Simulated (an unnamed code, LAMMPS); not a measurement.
# Gaps and forces of glassy Ga2O3 (115 atoms) up the ladder of functionals, part 4 of 4

Wanted: a ladder of functionals for glassy Ga2O3 (115 atoms) at one geometry.

unnamed code; Kohn-Sham DFT, PBE, PAW (set soft_2), plane waves.

The cell: 46 Ga and 69 O. The quench rate of 100 K/ps far exceeds what a furnace or splat quench reaches. The network of bonds at the start is that of the classical potential that made the cell. Only the Γ point is sampled, in a cell whose shortest periodic width is 11 Å.

So far. Step 9 (Functional B3LYP): Forces differ from the reference by 111 meV/Å r.m.s., 18 % of their size; the pressure by -3.5 GPa and the gap by +1.8 eV. It took 64 s and 25 cycles; the reference's time can't be set against it, since the two runs asked for unlike analyses. Step 10 (Changed: accuracy = "medium"): Forces differ from the reference by 0 meV/Å r.m.s., 1.0e-4 % of their size. The change had no effect here: energy, forces and cycles are those of the reference.

### 12. What the reference run shows

The comparisons rest on this run, so its electronic structure is set out here.

Neighbours are counted within 2.50 Å (O-Ga).

Length of the force by element and coordination:

| element | coordination | atoms | mean length of the force (eV/Å) | spread | least | most |
| --- | --- | --- | --- | --- | --- | --- |
| Ga | all | 46 | 1.08 | 0.458 | 0.158 | 2.29 |
| Ga | 5 | 29 | 1.15 | 0.429 | 0.441 | 2.29 |
| Ga | 6 | 17 | 0.964 | 0.482 | 0.158 | 1.76 |
| O | all | 69 | 0.873 | 0.358 | 0.214 | 2.21 |
| O | 2 | 2 | 1.44 | 0.763 | 0.681 | 2.21 |
| O | 3 | 26 | 0.800 | 0.299 | 0.214 | 1.42 |
| O | 4 | 40 | 0.886 | 0.336 | 0.217 | 1.52 |
| O | 5 | 1 | 1.09 | 0 | 1.09 | 1.09 |

Löwdin charges by element and coordination (they lack the spilled electrons, 0.026 e an atom on average):

| element | coordination | atoms | mean charge (e) | spread | least | most |
| --- | --- | --- | --- | --- | --- | --- |
| Ga | all | 46 | 1.00 | 0.0161 | 0.972 | 1.05 |
| Ga | 5 | 29 | 1.01 | 0.014 | 0.984 | 1.05 |
| Ga | 6 | 17 | 0.991 | 0.0127 | 0.972 | 1.01 |
| O | all | 69 | -0.625 | 0.0174 | -0.660 | -0.583 |
| O | 2 | 2 | -0.651 | 0.0046 | -0.656 | -0.647 |
| O | 3 | 26 | -0.636 | 0.0136 | -0.660 | -0.611 |
| O | 4 | 40 | -0.616 | 0.0144 | -0.639 | -0.583 |
| O | 5 | 1 | -0.636 | 0 | -0.636 | -0.636 |

Density of states as counts of states in windows of 1 eV (from the Fermi level), total and the larger projections:

| from (eV) | to (eV) | total | O p | Ga p | Ga s | O s | Ga d |
| --- | --- | --- | --- | --- | --- | --- | --- |
| -18 | -17 | 70.1 | 0.2 | 10.0 | 2.7 | 51.2 | 5.8 |
| -17 | -16 | 42.0 | 0.1 | 4.8 | 0.9 | 31.7 | 4.4 |
| -16 | -15 | 2.0 | 0.0 | 0.2 | 0.0 | 1.6 | 0.2 |
| -15 | -14 | 3.9 | 0.0 | 0.0 | 0.0 | 0.0 | 3.9 |
| -14 | -13 | 386.7 | 4.1 | 1.2 | 0.4 | 3.2 | 377.8 |
| -13 | -12 | 69.4 | 0.6 | 0.8 | 0.3 | 5.9 | 61.8 |
| -12 | -8 | 0.0 | 0.0 | 0.0 | 0.0 | 0.0 | 0.0 |
| -8 | -7 | 0.4 | 0.2 | 0.0 | 0.1 | 0.0 | 0.0 |
| -7 | -6 | 33.6 | 19.7 | 1.7 | 10.8 | 0.8 | 0.5 |
| -6 | -5 | 39.9 | 24.3 | 2.6 | 10.5 | 1.8 | 0.5 |
| -5 | -4 | 46.1 | 32.3 | 7.4 | 4.0 | 1.6 | 0.5 |
| -4 | -3 | 58.8 | 45.1 | 9.4 | 1.9 | 1.4 | 0.7 |
| -3 | -2 | 69.4 | 58.2 | 7.9 | 1.0 | 1.0 | 0.8 |
| -2 | -1 | 89.8 | 81.8 | 4.7 | 0.7 | 0.8 | 1.1 |
| -1 | 0 | 74.7 | 71.4 | 1.4 | 0.3 | 0.3 | 0.6 |
| 0 | 1 | 3.3 | 1.4 | 0.1 | 1.2 | 0.6 | 0.0 |
| 1 | 2 | 0.0 | 0.0 | 0.0 | 0.0 | 0.0 | 0.0 |
| 2 | 3 | 1.7 | 0.6 | 0.2 | 0.7 | 0.2 | 0.0 |
| 3 | 4 | 20.6 | 6.7 | 2.8 | 8.3 | 2.4 | 0.0 |
| 4 | 5 | 36.2 | 11.4 | 5.1 | 16.2 | 2.6 | 0.1 |

The curve was stored every 0.100 eV, coarse against its broadening of 0.08 eV, so these counts are rough.

With fixed occupations the program's Fermi level is the highest filled level.

Between -19 and -18 eV lie 24 more states.

The levels nearest the highest filled one (over half full), pooled over k-points and spins:

| level less the highest filled one (eV) | occupation |
| --- | --- |
| -0.250 | 2 |
| -0.229 | 2 |
| -0.216 | 2 |
| -0.150 | 2 |
| -0.0323 | 2 |
| 0 | 2 |
| 0.575 | 0 |
| 2.99 | 0 |
| 3.06 | 0 |
| 3.12 | 0 |
| 3.19 | 0 |
| 3.25 | 0 |

Valence density in the bc plane at fractional x = 0.522, with atoms of Ga and O within 0.2 Å of it. It is the smooth field of the valence electrons, not physical close to the nuclei.

Values in e/Å³, 13 rows by 16 columns, each cell a mean:
```
 1  0  0  0  0  0  0  0  1  3  1  1  1  0  0  1
 2  1  4  0  0  0  0  1  4  1  0  0  0  0  1  3
 0  2 18  1  0  0  0  1  2  0  0  0  1  1  0  1
 0  0  0  0  0  0  0  0  0  0  0  0  4  2  0  0
 0  0  0  0  0  0  0  0  3  2  0  0  1  0  0  0
 1  0  0  0  0  1  0  0  1  1  0  0  0  0  3 10
 1  0  0  0  3  4  1  3  3  0  0  2  1  0  2  8
 0  0  1  2  1  1  0  1  1  0  0  1  0  0  0  0
 0  0  5 15  1  0  0  0  0  0  1  8  2  1  4  2
 0  0  0  0  1  4  2  0  0  0  1  9  2  0  2  1
 0  1  1  0  1  2  1  0  0  0  0  0  0  0  0  0
 4  1  0  0  1  0  0  0  0  0  0  0  0  0  0  1
13  1  0  1  1  0  0  0  1 17  4  0  0  0  0  3
```
Columns run along b (11.1 Å), rows up along c (11.1 Å). Atoms in or near the plane, at fractional coordinates: Ga at (0.95, 0.53), Ga at (0.60, 0.02), Ga at (0.14, 0.82), Ga at (0.19, 0.35), Ga at (0.72, 0.30), Ga at (0.01, 0.05), O at (0.52, 0.86), O at (0.31, 0.49), O at (0.92, 0.31), O at (0.34, 0.24).

Electrostatic potential energy in the bc plane at fractional x = 0.522, with atoms of Ga and O within 0.2 Å of it. With pseudopotentials it is smooth inside the atoms' cores, unlike the true potential.

Values in eV, 13 rows by 16 columns, each cell a mean:
```
  1   7   8   9  10  11  13  12   1  -8  -3   6   4   4   7   2
 -6  -3 -10   0  11  13  13   0 -24   1  12  10   3  -2   5 -19
  7 -10 -14  -7  10  13  13   8  -4  10  13  12   2   4  10   7
 11   5   0   7  12  13  12   9   8  10  12  10 -22 -11  12  12
 10  11  12  11  12  13  12   9 -18  -9   9   8   6   9   8   6
 -2  11  12  12   9   7  10   3  -5   4   9   7  10   7 -10 -13
 -1  10  11  11 -15 -24   2 -13 -13   4  11  -6   1   8  -9 -13
 10   8  -3  -7   0   3   8  -4  -3   8  10   5   8  12   8   7
 11   6 -13 -13  -3   9  11   9  10  10  -3 -13  -8   6 -20  -9
 11  10   3  -1   1 -22  -6   9  11  10  -3 -13  -9   7  -7   0
  9   8   9   8   4  -7   4  11  11  11   9   6   8  12  12  10
-10   1   8  -3 -11   2  11  12   7   0   3  10  12  12   9  -5
-14  -5   8   1  -4   5  11  11  -5 -13 -12   6  11  11   6 -11
```
Columns run along b (11.1 Å; values clipped at the 3rd and 97th percentile), rows up along c (11.1 Å). Atoms in or near the plane, at fractional coordinates: Ga at (0.95, 0.53), Ga at (0.60, 0.02), Ga at (0.14, 0.82), Ga at (0.19, 0.35), Ga at (0.72, 0.30), Ga at (0.01, 0.05), O at (0.52, 0.86), O at (0.31, 0.49), O at (0.92, 0.31), O at (0.34, 0.24).

Mean Löwdin charges: Ga +1.00, O -0.62 e. The largest share in the top eV of filled states is O p (96 % of the projected weight), and in the lowest eV of empty states Ga s (62 % of the projected weight).

### 13. Local order

Bonds and neighbours are counted at the geometry of the runs.

Density 5.3 g/cm³, 11.75 Å³ an atom.

Pair distribution functions g(r), in bins of 0.2 Å:

| r (Å) | total | O-O | O-Ga | Ga-Ga |
| --- | --- | --- | --- | --- |
| 1.70 | 0.05 | 0.00 | 0.11 | 0.00 |
| 1.90 | 1.88 | 0.00 | 3.92 | 0.00 |
| 2.10 | 1.97 | 0.00 | 4.11 | 0.00 |
| 2.30 | 0.73 | 0.00 | 1.52 | 0.00 |
| 2.50 | 0.26 | 0.34 | 0.27 | 0.00 |
| 2.70 | 1.04 | 2.58 | 0.21 | 0.07 |
| 2.90 | 1.28 | 2.77 | 0.30 | 0.89 |
| 3.10 | 1.17 | 1.98 | 0.28 | 2.00 |
| 3.30 | 1.15 | 1.18 | 0.53 | 2.94 |
| 3.50 | 0.96 | 0.80 | 0.68 | 2.15 |
| 3.70 | 1.16 | 0.73 | 1.15 | 2.14 |
| 3.90 | 0.94 | 0.65 | 1.18 | 0.91 |
| 4.10 | 0.86 | 0.68 | 1.11 | 0.49 |
| 4.30 | 0.84 | 0.51 | 1.26 | 0.30 |
| 4.50 | 0.88 | 0.54 | 1.27 | 0.48 |
| 4.70 | 1.08 | 0.84 | 1.46 | 0.50 |
| 4.90 | 1.10 | 1.09 | 1.32 | 0.44 |
| 5.10 | 0.98 | 1.06 | 1.01 | 0.70 |
| 5.30 | 1.11 | 1.59 | 0.81 | 0.96 |

Bonds by pair of elements; cutoffs follow the first minimum of g(r), held within bounds set by covalent radii, and pairs that aren't listed don't count as bonded:

| pair A-B | cutoff (Å) | bonds | mean length (Å) | spread (Å) | shortest (Å) | B about A | A about B |
| --- | --- | --- | --- | --- | --- | --- | --- |
| O-Ga | 2.5 | 247 | 2.08 | 0.146 | 1.78 | 3.58 | 5.37 |

How many atoms have how many bonded neighbours:

| element | mean | 2 | 3 | 4 | 5 | 6 |
| --- | --- | --- | --- | --- | --- | --- |
| Ga | 5.37 | 0 | 0 | 0 | 29 | 17 |
| O | 3.58 | 2 | 26 | 40 | 1 | 0 |

Oxygen atoms by the number of network formers (Si, P, Ge, B, Al, As, Ga) bound to them:

| network formers bound to O | O atoms | per cent |
| --- | --- | --- |
| 0 | 0 | 0 |
| 1 | 0 | 0 |
| 2 | 2 | 2.9 |
| 3 | 26 | 37.7 |
| 4 | 40 | 58 |
| 5 | 1 | 1.4 |

Network units: each former by its oxygen neighbours and how many of them bridge to another former:

| former | O neighbours | bridging O | atoms |
| --- | --- | --- | --- |
| Ga | 5 | 5 | 29 |
| Ga | 6 | 6 | 17 |

Rings of the network by King's shortest-path rule, up to 12 atoms, one path for each pair of neighbours; H, halogens, alkali and alkaline-earth atoms are left out, and the last column divides by all other atoms, bonded or not:

| ring size (atoms) | rings | per network atom |
| --- | --- | --- |
| 4 | 76 | 0.661 |
| 6 | 202 | 1.76 |
| 8 | 110 | 0.957 |
| 10 | 1 | 0.009 |

First main peaks of g(r), for some of the pairs, lie near 2.8 Å (O-O), 2.0 Å (O-Ga) and 3.3 Å (Ga-Ga). By these cutoffs 63 % of Ga atoms have 5 and 58 % of O atoms have 4 bonded neighbours. 3 % of the oxygens bridge two formers (Ga) and 0 % are non-bridging; 38 % join three; 58 % join four; 1 % join five. The commonest Ga unit has 5 oxygens, 5 of them shared with other formers (29 of 46 atoms). Rings of 6 atoms are the most common (52 % of those counted); sizes run from 4 to 10.

A closer look about Ga32, which bears the longest force: 11 atoms, nearest first, numbered in the order of the input, with positions taken from that point.

| atom | x | y | z | distance (Å) | bonds | Löwdin charge (e) | Fx | Fy | Fz (eV/Å) |
| --- | --- | --- | --- | --- | --- | --- | --- | --- | --- |
| Ga32 | 0.00 | 0.00 | 0.00 | 0.00 | 5 | 1.02 | -2.27 | -0.07 | 0.32 |
| O50 | 1.69 | 0.22 | -0.52 | 1.78 | 3 | -0.63 | 1.25 | 0.25 | -0.63 |
| O85 | -1.57 | -0.17 | -1.14 | 1.94 | 4 | -0.64 | -0.50 | 0.04 | 0.38 |
| O114 | -0.24 | -0.73 | 1.85 | 2.00 | 3 | -0.65 | -0.18 | 0.47 | 0.30 |
| O107 | -1.05 | 1.70 | 0.55 | 2.07 | 4 | -0.62 | 0.25 | -0.56 | 0.63 |
| O63 | 0.23 | -1.99 | -0.79 | 2.16 | 4 | -0.62 | 0.36 | 0.21 | -0.67 |
| Ga25 | 2.34 | -1.65 | -0.69 | 2.94 | 5 | 1.02 | 1.36 | -1.00 | -0.39 |
| Ga37 | -1.64 | -2.45 | -0.22 | 2.96 | 5 | 1.03 | -0.45 | -0.31 | -0.37 |
| Ga40 | -1.24 | 0.84 | 2.71 | 3.10 | 6 | 0.99 | 0.11 | -0.68 | 0.80 |
| Ga38 | 2.17 | 2.07 | -1.00 | 3.16 | 5 | 1.02 | -0.62 | 0.16 | -0.81 |
| Ga9 | -2.92 | 1.27 | 0.00 | 3.19 | 6 | 1.00 | -0.10 | -0.01 | -0.24 |

The column of bonds counts only the pairs O-Ga within 2.50 Å; other neighbours, such as metal atoms beside each other in a compound, aren't counted, and periodic images can show an atom twice.

### 14. Results

```json
{
 "free energy per atom": "-1853.7531 eV/atom",
 "pressure": "-12.27 GPa",
 "r.m.s. force component": "0.6008 eV/Å",
 "gap (highest filled to lowest empty level)": "0.5754 eV",
 "wall time of the 8 DFT runs": "3.5 min"
}
```

**Reading.** In order of size, the gap is 0.491 eV (LDA), 0.517 eV (PBEsol), 0.575 eV (PBE), 1.11 eV (r2SCAN), 2.11 eV (HSE06), 2.41 eV (B3LYP) and 2.83 eV (PBE0). Accuracy = "medium" had no effect here: forces stay within 0.002 meV/Å and the energy within 0.002 meV/atom. Among the changes of functional, dispersion, potentials or spin set against this reference, functional PBE0 moves the forces most, by 129 meV/Å r.m.s. (21 %). The gap changes by +1.54 eV with HSE06.

Between filled and empty levels lie 0.575 eV (at Γ alone); a semilocal functional tends to put such gaps too low. In a disordered cell it changes from sample to sample, and tail or defect levels can set it. With the cutoffs above, 63 % of Ga atoms have 5 and 58 % of O atoms have 4 bonded neighbours. 3 % of the oxygens bridge two formers (Ga) and 0 % are non-bridging; 38 % join three; 58 % join four; 1 % join five.

What to keep in mind: The force components of 0.60 eV/Å r.m.s. come partly from thermal motion and partly from the difference between the classical potential and DFT. The pressure of -12 GPa is that of one thermal frame, in which the classical model's bond lengths enter as well as the volume, without the kinetic term.

Against the measurements quoted at the start:

| quantity | measured | this cell | difference | method of the measurement |
| --- | --- | --- | --- | --- |
| optical gap | 4.98 eV | 0.575 eV | -4.40 eV | UV-vis transmittance, Tauc plot |

The network comes from the model that made the cell; DFT did not move the atoms, so distances and counts test that model. An optical gap and a spacing of Kohn–Sham levels are different quantities.

Measured cost of this study's runs, whether or not they are used above (Ga2O3, 115 atoms), on shared hosts:

| program | run | level | k-mesh | cutoff | hardware | runs | wall time |
| --- | --- | --- | --- | --- | --- | --- | --- |
| unnamed code | SCF and DOS | PBE | 1×1×1 | 420 eV | 1 × NVIDIA H100 80GB HBM3 with 6 threads of AMD EPYC 7R13 (Zen 3) | 2 | 3 to 4.2 s each |
| unnamed code | SCF and DOS | HSE06 | 1×1×1 | 420 eV | 1 × NVIDIA H100 80GB HBM3 with 6 threads of AMD EPYC 7R13 (Zen 3) | 1 | 60 s |
| unnamed code | SCF and DOS | r2SCAN | 1×1×1 | 500 eV | 1 × NVIDIA H100 80GB HBM3 with 6 threads of AMD EPYC 7R13 (Zen 3) | 1 | 4.9 s |
| unnamed code | SCF and DOS | LDA | 1×1×1 | 420 eV | 1 × NVIDIA H100 80GB HBM3 with 6 threads of AMD EPYC 7R13 (Zen 3) | 1 | 3.3 s |
| unnamed code | SCF and DOS | PBE0 | 1×1×1 | 420 eV | 1 × NVIDIA H100 80GB HBM3 with 6 threads of AMD EPYC 7R13 (Zen 3) | 1 | 66 s |
| unnamed code | SCF and DOS | PBEsol | 1×1×1 | 420 eV | 1 × NVIDIA H100 80GB HBM3 with 6 threads of AMD EPYC 7R13 (Zen 3) | 1 | 5 s |
| unnamed code | SCF and DOS | B3LYP | 1×1×1 | 420 eV | 1 × NVIDIA H100 80GB HBM3 with 6 threads of AMD EPYC 7R13 (Zen 3) | 1 | 64 s |

[Logs are printed without paths, hosts, clocks, repeated set-up lines and the standing remarks that a program may print on its own settings, such as how far it seeks lower states.]

[Hosts, paths, dates, database ids (printed as entryN), source tags and the programs' standing remarks are cut or masked in the printed files.]
